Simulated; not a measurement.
**OH on Ir(100): change of the work function**

Wanted: Δφ(θ) for OH/Ir(100), starting from the top site.

Calculated with an electronic-structure code; plane-wave DFT, PBEsol, built-in PAW.

### 1. The structure

The cell holds 4 atoms: 4 Ir. Its edges and angles: a = 2.715 Å, b = 2.715 Å, c = 23.760 Å, α = 90.0°, β = 90.0°, γ = 90.0°. Vacuum lies along c.

### 2. The clean slab

The bare slab comes first, as the zero from which every change is counted. The two lowest layers are held at bulk places and the upper ones relax. The dipole correction removes the false field that a one-sided slab makes across the periodic vacuum, so each face gets a flat vacuum level of its own.

Contents of input.yaml:

```yaml
crystal:
  lattice:
    - [2.7152900398, 0.0, 0.0]
    - [0.0, 2.7152900398, 0.0]
    - [0.0, 0.0, 23.76]
  atoms:
    - { symbol: Ir, position: [0.5, 0.5, 0.3787878788] }
    - { symbol: Ir, position: [0.0, 0.0, 0.4595959596] }
    - { symbol: Ir, position: [0.5, 0.5, 0.5404040404] }
    - { symbol: Ir, position: [0.0, 0.0, 0.6212121212] }
kpoints:
  mp_grid: { grid: [11, 11, 1] }
hamiltonian:
  xc: pbesol
scf:
  occupations: { method: fermi_dirac, width: 0.1 }
  convergence: { dr2_threshold: 1.0e-08 }
efield:
  axis: 3
  dipole_correction: true
  ramp_position: 0.97
  ramp_width: 0.06
relax:
  f_tol: 0.02
  max_steps: 60
  constraints: [{ sites: [0, 1] }]
output:
  write_potential: true
  write_density: true
  volumetric_format: npy
```

Run with:

```console
dft run input.yaml --threads 4 --pin off --max-ram 12288MiB --backend cpu --events-out ev --progress --plain --runs-dir out
```

Numbers of over 12 decimals in the logs are rounded to 6 here.

What it wrote:

```text
Engine: dft, aarch64-unknown-linux-gnu
Pseudopotentials: kind: paw
Pseudopotential: Ir, paw, valence charge 17, recommended cutoff 420 eV (normal), Ir.paw
Functional definition: PBEsol
  exchange = pbesol_x
  correlation = pbesol_c
Crystal: 4 atoms, lattice volume = 175.178 Å³
Basis set: ecut = 420 eV, 3491 PW (Γ), exchange–correlation on 40×40×320 points (8 copies of the dense FFT grid, shifted against one another)
Bands: 41, of which v1, the nominal top of the filled ones, is band 34 counted from 1 (33 counted from 0)
Symmetry: 8 space group operations
k-points: 21 of 121
Non-local potential: Ir, projectors of the file, l = 0: 3, l = 1: 2, l = 2: 2, l = 3: 1
PAW form: soft (Blöchl's): semilocal exchange-correlation on the pseudo side does not see the compensation charge
PAW frozen core: Ir, regenerated for the run's functional, and the local potential with it (the file was generated under x = pbe(κ = 0.804, μ = 0.219515), c = pbe(β = 0.066725))
PAW one-centre angular grid: Ir, 590 points (default); XC on 64 Gauss nodes
Initial density: superposition of atomic densities (neutral atoms: chi_scale 0, normalization atom), corrected by the library's trained network
Initial wavefunctions: pseudopotential atomic-orbital guess
Functional: x = pbesol(κ = 0.804, μ = 0.123457), c = pbesol(β = 0.046)
SCF iter   1: F=—  HF=-47193.011029 eV  |F-HF|=—  |Δ(HF+E_count)|=         —  Δρ=7.74e-3  dr2=5.87e-1  ethr=1.77e-3  p=0.000 e·Å  D=3.95e-14 V/Å  ΔV_dip=-0.00 eV  dr2_dipole=6.54e-9  V_vac-E_F(+/−)=5.26/5.26 eV  ⟨swp⟩=8.0  Hψ=3900  notcnv=0
efield: sawtooth ramp at fractional position 0.9700 (set: `efield.ramp_position`, or a place that a band, a saddle search or an elastic batch's reference lends), width 0.0600; the density the first Hamiltonian is built on has a dipole p = 0.000 e·Å; the dipole correction subtracts the counter field D = 3.95e-14 V/Å, which shifts the + side's vacuum level by -0.00 eV against the − side's; the planar-averaged density in the ramp window peaks in size at 9.4e-7 e/Å³
preconditioner: auto → LDOS  [metal: Δε(μ)=0.015 eV  Ē_g=5.990 eV  σ=0.100 eV  W_gap=0.04  n_scr=28 (ndim 8)  ℏωp=16.8 eV  f_vac=0.604  D(μ)=5.48/eV (n_scr^D=36)  β→1.0]
SCF iter   2: F=—  HF=-47192.984144 eV  |F-HF|=—  |Δ(HF+E_count)|=   2.69e-2  Δρ=4.00e-3  dr2=3.87e-2  ethr=8.63e-4  p=-0.000 e·Å  D=-4.38e-5 V/Å  ΔV_dip=0.00 eV  dr2_dipole=2.83e-9  V_vac-E_F(+/−)=5.61/5.61 eV  ⟨swp⟩=2.6  Hψ=1361  notcnv=0  defer=1
SCF iter   3: F=—  HF=-47192.983828 eV  |F-HF|=—  |Δ(HF+E_count)|=   3.15e-4  Δρ=2.55e-3  dr2=2.41e-2  ethr=5.69e-5  p=-0.000 e·Å  D=-7.10e-6 V/Å  ΔV_dip=0.00 eV  dr2_dipole=9.50e-9  V_vac-E_F(+/−)=5.58/5.58 eV  ⟨swp⟩=3.4  Hψ=1957  notcnv=0  defer=1
SCF iter   4: F=—  HF=-47192.979297 eV  |F-HF|=—  |Δ(HF+E_count)|=   4.53e-3  Δρ=3.58e-4  dr2=3.49e-4  ethr=3.55e-5  p=-0.000 e·Å  D=-1.17e-5 V/Å  ΔV_dip=0.00 eV  dr2_dipole=4.58e-9  V_vac-E_F(+/−)=5.64/5.64 eV  ⟨swp⟩=2.0  Hψ=1257  notcnv=0  defer=1
SCF iter   5: F=—  HF=-47192.979305 eV  |F-HF|=—  |Δ(HF+E_count)|=   8.15e-6  Δρ=1.47e-4  dr2=1.21e-4  ethr=5.14e-7  p=-0.000 e·Å  D=-7.26e-6 V/Å  ΔV_dip=0.00 eV  dr2_dipole=1.86e-9  V_vac-E_F(+/−)=5.65/5.65 eV  ⟨swp⟩=3.0  Hψ=1689  notcnv=0  defer=1
SCF iter   6: F=—  HF=-47192.979302 eV  |F-HF|=—  |Δ(HF+E_count)|=   3.20e-6  Δρ=9.79e-5  dr2=2.61e-5  ethr=1.79e-7  p=-0.000 e·Å  D=-2.91e-6 V/Å  ΔV_dip=0.00 eV  dr2_dipole=1.08e-10  V_vac-E_F(+/−)=5.67/5.67 eV  ⟨swp⟩=2.1  Hψ=1285  notcnv=0  defer=1
SCF iter   7: F=—  HF=-47192.979352 eV  |F-HF|=—  |Δ(HF+E_count)|=   4.97e-5  Δρ=2.18e-5  dr2=1.12e-6  ethr=3.84e-8  p=-0.000 e·Å  D=-9.50e-7 V/Å  ΔV_dip=0.00 eV  dr2_dipole=8.85e-13  V_vac-E_F(+/−)=5.67/5.67 eV  ⟨swp⟩=2.0  Hψ=1229  notcnv=0  defer=1
SCF iter   8: F=—  HF=-47192.979349 eV  |F-HF|=—  |Δ(HF+E_count)|=   2.73e-6  Δρ=6.71e-6  dr2=1.46e-7  ethr=1.65e-9  p=-0.000 e·Å  D=-3.36e-7 V/Å  ΔV_dip=0.00 eV  dr2_dipole=2.32e-13  V_vac-E_F(+/−)=5.68/5.68 eV  ⟨swp⟩=2.8  Hψ=1746  notcnv=0  defer=1
SCF iter   9: F=-47192.979349 eV  HF=-47192.979349 eV  |F-HF|=3.50e-8  |Δ(HF+E_count)|=   1.66e-7  Δρ=2.37e-6  dr2=8.88e-9  ethr=1.47e-11  p=-0.000 e·Å  D=-1.27e-7 V/Å  ΔV_dip=0.00 eV  dr2_dipole=4.16e-13  V_vac-E_F(+/−)=5.68/5.68 eV  ⟨swp⟩=9.1  Hψ=7127  notcnv=0
SCF 1 converged in 9 iterations: F = -47192.979349 eV  dr2 = 8.88e-9
  greatest PAW one-centre occupation: 1.000 electrons in one spin orbital (limit 2), on the Ir atom at site 1 (counted from 0), in its partial waves of l = 0
relax step   1: F+E_penalty+E_count = -47192.97934924 eV  Δ(F+E_penalty+E_count) = +0.000e0 eV  max|allowed force component| = 1.064e0 eV/Å  Δτ_max = 0.0000 Å  (9 SCF iters, accepted)
Initial density: handed on by an earlier stage of this run
Initial wavefunctions: those handed on with the density
iter 1 solved again at ethr=2.36e-3 eV; its pass at ethr=3.10e-3 eV (dr2=1.60e0 eV) is discarded
SCF iter   1: F=—  HF=-47193.022890 eV  |F-HF|=—  |Δ(HF+E_count)|=         —  Δρ=1.08e-2  dr2=1.43e0  ethr=2.36e-3  p=-0.000 e·Å  D=-3.40e-7 V/Å  ΔV_dip=0.00 eV  dr2_dipole=4.43e-1  V_vac-E_F(+/−)=5.63/5.63 eV  ⟨swp⟩=1.2  Hψ=3442  notcnv=0
efield: sawtooth ramp at fractional position 0.9700 (set: `efield.ramp_position`, or a place that a band, a saddle search or an elastic batch's reference lends), width 0.0600; the density the first Hamiltonian is built on has a dipole p = -0.000 e·Å; the dipole correction subtracts the counter field D = -3.40e-7 V/Å, which shifts the + side's vacuum level by +0.00 eV against the − side's; the planar-averaged density in the ramp window peaks in size at 2.2e-6 e/Å³
preconditioner: auto → LDOS  [metal: Δε(μ)=0.008 eV  Ē_g=6.284 eV  σ=0.100 eV  W_gap=0.02  n_scr=28 (ndim 8)  ℏωp=16.8 eV  f_vac=0.612  D(μ)=5.50/eV (n_scr^D=38)  β→1.0]
SCF iter   2: F=—  HF=-47192.993712 eV  |F-HF|=—  |Δ(HF+E_count)|=   2.92e-2  Δρ=3.73e-3  dr2=7.17e-2  ethr=2.11e-3  p=0.004 e·Å  D=4.04e-3 V/Å  ΔV_dip=-0.10 eV  dr2_dipole=6.16e-3  V_vac-E_F(+/−)=5.60/5.69 eV  ⟨swp⟩=2.0  Hψ=1247  notcnv=0
SCF iter   3: F=—  HF=-47192.986773 eV  |F-HF|=—  |Δ(HF+E_count)|=   6.94e-3  Δρ=2.40e-3  dr2=2.26e-2  ethr=1.05e-4  p=0.000 e·Å  D=5.11e-4 V/Å  ΔV_dip=-0.01 eV  dr2_dipole=4.89e-5  V_vac-E_F(+/−)=5.66/5.67 eV  ⟨swp⟩=2.5  Hψ=1588  notcnv=0
SCF iter   4: F=—  HF=-47192.980738 eV  |F-HF|=—  |Δ(HF+E_count)|=   6.03e-3  Δρ=5.40e-4  dr2=1.11e-3  ethr=3.32e-5  p=0.002 e·Å  D=1.71e-3 V/Å  ΔV_dip=-0.04 eV  dr2_dipole=3.12e-6  V_vac-E_F(+/−)=5.64/5.68 eV  ⟨swp⟩=2.6  Hψ=1545  notcnv=0
[...]
SCF iter   2: F=—  HF=-47193.040754 eV  |F-HF|=—  |Δ(HF+E_count)|=   8.10e-3  Δρ=1.85e-3  dr2=1.98e-2  ethr=1.72e-4  p=-0.001 e·Å  D=-6.41e-4 V/Å  ΔV_dip=0.02 eV  dr2_dipole=2.90e-3  V_vac-E_F(+/−)=5.69/5.68 eV  ⟨swp⟩=2.0  Hψ=1227  notcnv=0
SCF iter   3: F=—  HF=-47193.040055 eV  |F-HF|=—  |Δ(HF+E_count)|=   6.99e-4  Δρ=1.46e-3  dr2=7.92e-3  ethr=8.77e-6  p=0.000 e·Å  D=5.12e-4 V/Å  ΔV_dip=-0.01 eV  dr2_dipole=5.14e-5  V_vac-E_F(+/−)=5.67/5.69 eV  ⟨swp⟩=2.9  Hψ=1823  notcnv=0
SCF iter   4: F=—  HF=-47193.037738 eV  |F-HF|=—  |Δ(HF+E_count)|=   2.32e-3  Δρ=1.99e-4  dr2=1.33e-4  ethr=3.50e-6  p=0.000 e·Å  D=6.83e-5 V/Å  ΔV_dip=-0.00 eV  dr2_dipole=3.81e-6  V_vac-E_F(+/−)=5.68/5.68 eV  ⟨swp⟩=2.3  Hψ=1622  notcnv=0
SCF iter   5: F=—  HF=-47193.037730 eV  |F-HF|=—  |Δ(HF+E_count)|=   8.07e-6  Δρ=6.93e-5  dr2=1.30e-5  ethr=5.89e-8  p=0.000 e·Å  D=3.42e-4 V/Å  ΔV_dip=-0.01 eV  dr2_dipole=1.28e-7  V_vac-E_F(+/−)=5.67/5.68 eV  ⟨swp⟩=2.8  Hψ=1663  notcnv=0
SCF iter   6: F=—  HF=-47193.037776 eV  |F-HF|=—  |Δ(HF+E_count)|=   4.65e-5  Δρ=2.15e-5  dr2=1.98e-6  ethr=5.73e-9  p=0.001 e·Å  D=5.32e-4 V/Å  ΔV_dip=-0.01 eV  dr2_dipole=1.32e-8  V_vac-E_F(+/−)=5.67/5.68 eV  ⟨swp⟩=3.0  Hψ=1788  notcnv=0
SCF iter   7: F=—  HF=-47193.037777 eV  |F-HF|=—  |Δ(HF+E_count)|=   1.24e-6  Δρ=7.78e-6  dr2=2.43e-7  ethr=8.76e-10  p=0.001 e·Å  D=6.16e-4 V/Å  ΔV_dip=-0.01 eV  dr2_dipole=4.27e-9  V_vac-E_F(+/−)=5.67/5.68 eV  ⟨swp⟩=2.7  Hψ=1531  notcnv=0
SCF iter   8: F=—  HF=-47193.037777 eV  |F-HF|=—  |Δ(HF+E_count)|=   3.11e-8  Δρ=2.67e-6  dr2=2.38e-8  ethr=1.07e-10  p=0.001 e·Å  D=6.74e-4 V/Å  ΔV_dip=-0.02 eV  dr2_dipole=6.84e-9  V_vac-E_F(+/−)=5.67/5.68 eV  ⟨swp⟩=3.2  Hψ=1694  notcnv=0
SCF iter   9: F=-47193.037777 eV  HF=-47193.037777 eV  |F-HF|=8.77e-9  |Δ(HF+E_count)|=   7.49e-8  Δρ=9.08e-7  dr2=4.83e-9  ethr=4.42e-12  p=0.001 e·Å  D=6.95e-4 V/Å  ΔV_dip=-0.02 eV  dr2_dipole=3.22e-10  V_vac-E_F(+/−)=5.67/5.68 eV  ⟨swp⟩=10.8  Hψ=6330  notcnv=0
SCF 3 converged in 9 iterations: F = -47193.037777 eV  dr2 = 4.83e-9
relax step   3: F+E_penalty+E_count = -47193.03777743 eV  Δ(F+E_penalty+E_count) = -5.724e-2 eV  max|allowed force component| = 1.109e-1 eV/Å  Δτ_max = 0.0936 Å  (9 SCF iters, accepted)
SCF iter   1: F=—  HF=-47193.038186 eV  |F-HF|=—  |Δ(HF+E_count)|=         —  Δρ=3.65e-4  dr2=1.01e-3  ethr=2.03e-5  p=0.001 e·Å  D=6.95e-4 V/Å  ΔV_dip=-0.02 eV  dr2_dipole=2.77e-4  V_vac-E_F(+/−)=5.67/5.69 eV  ⟨swp⟩=2.0  Hψ=1668  notcnv=0  defer=1
efield: sawtooth ramp at fractional position 0.9700 (set: `efield.ramp_position`, or a place that a band, a saddle search or an elastic batch's reference lends), width 0.0600; the density the first Hamiltonian is built on has a dipole p = 0.001 e·Å; the dipole correction subtracts the counter field D = 6.95e-4 V/Å, which shifts the + side's vacuum level by -0.02 eV against the − side's; the planar-averaged density in the ramp window peaks in size at 2.2e-6 e/Å³
preconditioner: auto → LDOS  [metal: Δε(μ)=0.036 eV  Ē_g=6.139 eV  σ=0.100 eV  W_gap=0.09  n_scr=28 (ndim 8)  ℏωp=16.8 eV  f_vac=0.607  D(μ)=5.64/eV (n_scr^D=38)  β→1.0]
SCF iter   2: F=—  HF=-47193.038158 eV  |F-HF|=—  |Δ(HF+E_count)|=   2.77e-5  Δρ=1.82e-4  dr2=1.21e-4  ethr=1.48e-6  p=0.001 e·Å  D=5.84e-4 V/Å  ΔV_dip=-0.01 eV  dr2_dipole=3.82e-7  V_vac-E_F(+/−)=5.67/5.68 eV  ⟨swp⟩=2.0  Hψ=1402  notcnv=0  defer=1
SCF iter   3: F=—  HF=-47193.038128 eV  |F-HF|=—  |Δ(HF+E_count)|=   2.97e-5  Δρ=4.38e-5  dr2=7.95e-6  ethr=1.78e-7  p=0.001 e·Å  D=6.73e-4 V/Å  ΔV_dip=-0.02 eV  dr2_dipole=7.97e-7  V_vac-E_F(+/−)=5.67/5.68 eV  ⟨swp⟩=2.6  Hψ=1490  notcnv=0  defer=1
SCF iter   4: F=—  HF=-47193.038163 eV  |F-HF|=—  |Δ(HF+E_count)|=   3.51e-5  Δρ=1.35e-5  dr2=6.33e-7  ethr=1.17e-8  p=0.001 e·Å  D=6.81e-4 V/Å  ΔV_dip=-0.02 eV  dr2_dipole=8.09e-8  V_vac-E_F(+/−)=5.67/5.68 eV  ⟨swp⟩=2.9  Hψ=1582  notcnv=0  defer=1
SCF iter   5: F=—  HF=-47193.038163 eV  |F-HF|=—  |Δ(HF+E_count)|=   1.30e-7  Δρ=3.44e-6  dr2=2.99e-8  ethr=9.31e-10  p=0.001 e·Å  D=6.89e-4 V/Å  ΔV_dip=-0.02 eV  dr2_dipole=2.48e-10  V_vac-E_F(+/−)=5.67/5.68 eV  ⟨swp⟩=2.2  Hψ=1309  notcnv=0  defer=1
SCF iter   6: F=-47193.038163 eV  HF=-47193.038163 eV  |F-HF|=1.69e-8  |Δ(HF+E_count)|=   9.49e-8  Δρ=1.29e-6  dr2=6.58e-9  ethr=1.47e-11  p=0.001 e·Å  D=7.00e-4 V/Å  ΔV_dip=-0.02 eV  dr2_dipole=4.00e-10  V_vac-E_F(+/−)=5.67/5.68 eV  ⟨swp⟩=11.0  Hψ=6703  notcnv=0
SCF 4 converged in 6 iterations: F = -47193.038163 eV  dr2 = 6.58e-9
relax step   4: F+E_penalty+E_count = -47193.03816344 eV  Δ(F+E_penalty+E_count) = -3.860e-4 eV  max|allowed force component| = 2.922e-3 eV/Å  Δτ_max = 0.0047 Å  (6 SCF iters, accepted)
NSCF: frozen V_eff on 21 k-points
the band table was solved once a step of the walk had ended and its energy, with any forces and stress, was formed, with the checks that follow a solve (4200 applications of the Hamiltonian). They found nothing against the state; the energy, forces and stress were not computed again (output.eigenvalues in the input reference)
WARN: The output density's exchange-correlation potential varies sharply where the density is thin. Do not read a vacuum level from v_tot or v_xc, or from such a field of the output density. On a cell that repeats whose density bears no net charge and no dipole along the vacuum's axis use v_es (v_loc + v_h of the components); under efield.dipole_correction with no amplitude use v_es + v_field, which holds any externa [...]
SCF converged after 6 iterations
Free energy (F): -47193.038163 eV
Harris-Foulkes:  -47193.038163 eV  (|F-HF|=1.69e-8)
Internal energy: -47192.855794 eV  (E = F + TS)
E sigma→0 (E₀):  -47192.946979 eV
Entropy (-TS):   -0.182369 eV (-45.592 meV/atom)
Fermi energy:    4.407858 eV
Dipole field:    D = 0.000729 V/Å  (p = 0.000706 e·Å, saw-weighted, corrected)
Work function:   Φ+ = 5.6651 eV   Φ− = 5.6824 eV
Levels:          The Fermi level and band energies are counted from a zero that moves with the ramp; work functions are not
--- Per-component energies (eV) ---
  E_band       = -1755.240704
  E_kinetic    = 2486.207778
  E_local      = -110353.645532  (includes V_loc(G=0)·N_el)
  E_nonlocal   = 305.598701
  E_hartree    = 53968.499904
  E_xc         = -1060.808581
  E_vxc        = -1191.846336  (∫ρ·V_xc dr)
  E_paw        = -36355.173102  (= ΣΔE_a)
  E_vpaw       = -938.538641  (= ΣTr[D̂ρ^β])
  E_aug_tail   = 0.000219  (compensation charges beyond the density's cutoff)
  E_efield     = 0.000000  (sawtooth field / dipole correction)
  E_vefield    = 0.001176  (∫n·V_field dr)
  E_ewald      = 43815.403680
  E_core_change = 1.061139  (= ΣΔE_core)
  E_smearing   = -0.182369  (= −TS)
  E_closure    = 0.000000  (closes the sum)
  Σ components = -47193.038163   (vs F -47193.038163, Δ=0.00e0)
--- Forces (eV/Å), atoms counted from 1 ---
  atom   1  Ir     0.00000000     0.00000000     1.06556563
  atom   2  Ir    -0.00000000     0.00000000    -1.06921600
  atom   3  Ir     0.00000000     0.00000000     0.00292220
  atom   4  Ir     0.00000000     0.00000000     0.00072725
  max |Σ_I F_I| component: 9.25e-7 eV/Å
--- Band table (eV; the first three rows and the last of 21) ---
  k-point 0: bands = [... 30 lower, 3.1451, 3.3943, 4.2130, 4.2928, 4.2928, 4.5535, 5.2023, 5.4797, ... 3 higher]
  k-point 1: bands = [... 30 lower, 3.1670, 3.3429, 3.4273, 3.6566, 4.4935, 4.6951, 4.9246, 5.3089, ... 3 higher]
  k-point 2: bands = [... 30 lower, 2.9046, 3.1796, 3.2840, 3.3308, 4.2579, 4.5362, 4.5987, 5.2849, ... 3 higher]
  k-point 20: bands = [... 30 lower, 4.8578, 4.9353, 5.3521, 5.6654, 6.1923, 6.4154, 7.2620, 8.6191, ... 3 higher]
--- Relaxed structure (4 steps of the walk, 4 accepted, 0 SCFs on fresh bases) ---
  F+E_penalty+E_count = -47193.03816344 eV   max|allowed force component| = 2.922e-3 eV/Å
  atoms:
    - { symbol: Ir, position: [0.5, 0.5, 0.3787878788] }
    - { symbol: Ir, position: [0.0, 0.0, 0.4595959596] }
    - { symbol: Ir, position: [0.5, 0.5, 0.540612] }
    - { symbol: Ir, position: [0, 0.0, 0.617014] }
```

The job ended after 13 s (4 threads of Arm Neoverse V2, shared host; peak memory 0.49 GiB; 51 s of CPU time).

Relaxation path:

| step | energy less that of the first step (eV) | largest force component (eV/Å) |
| --- | --- | --- |
| 1 | 0.0000 | 1.0644 |
| 2 | -0.0012 | 1.3071 |
| 3 | -0.0584 | 0.1109 |
| 4 | -0.0588 | 0.0029 |

Forces are held to the 8 operations that the run works with; a distortion that breaks them can't arise in this run.

The atoms that moved most (Å):

| atom | dx | dy | dz | length |
| --- | --- | --- | --- | --- |
| Ir4 | 0.000 | 0.000 | -0.100 | 0.100 |

Numbers from this step:

```yaml
energy_at_zero_smearing: -47192.9470 eV
work_function_upper_face: 5.665 eV
dipole_along_the_normal: 7.06e-4 e·Å
```

Running mean over 1.92 Å of the planar mean; the ramp of the sawtooth is left out. The electron's electrostatic potential energy less the Fermi level by z:

| z (Å) | electron's electrostatic potential energy less the Fermi level (eV) |
| --- | --- |
| 3.0 | 5.68 |
| 3.5 | 5.68 |
| 4.0 | 5.68 |
| 4.5 | 5.68 |
| 5.0 | 5.68 |
| 5.5 | 5.67 |
| 6.0 | 5.63 |
| 6.5 | 5.48 |
| 7.0 | 4.87 |
| 7.5 | 2.35 |
| 8.0 | -3.39 |
| 8.5 | -9.40 |
| 9.0 | -12.2 |
| 9.5 | -12.9 |
| 10.0 | -13.1 |
| 10.5 | -13.2 |
| 11.0 | -13.4 |
| 11.5 | -13.4 |
| 12.0 | -13.5 |
| 12.5 | -13.6 |
| 13.0 | -13.9 |
| 13.5 | -14.5 |
| 14.0 | -14.3 |
| 14.5 | -13.1 |
| 15.0 | -10.9 |
| 15.5 | -5.58 |
| 16.0 | 0.756 |
| 16.5 | 4.38 |
| 17.0 | 5.34 |
| 17.5 | 5.59 |
| 18.0 | 5.65 |
| 18.5 | 5.66 |
| 19.0 | 5.66 |
| 19.5 | 5.67 |
| 20.0 | 5.67 |
| 20.5 | 5.67 |

The relaxation took 4 steps and lowered the energy by 0.059 eV; the largest force on the free atoms ends at 0.0029 eV/Å.

The work function of the upper face is 5.67 eV.

[end of part 1 of 5]

[Logs are printed without paths, hosts, clocks, repeated set-up lines and the standing remarks that a program may print on its own settings, such as how far it seeks lower states.]

[Hosts, paths, dates, database ids (printed as entryN), source tags and the programs' standing remarks are cut or masked in the printed files.]

[Maps of the electrostatic potential energy from the program leave out the sawtooth potential of an applied field or a dipole correction, so their vacuum need not be flat; planar profiles and work functions include it.]
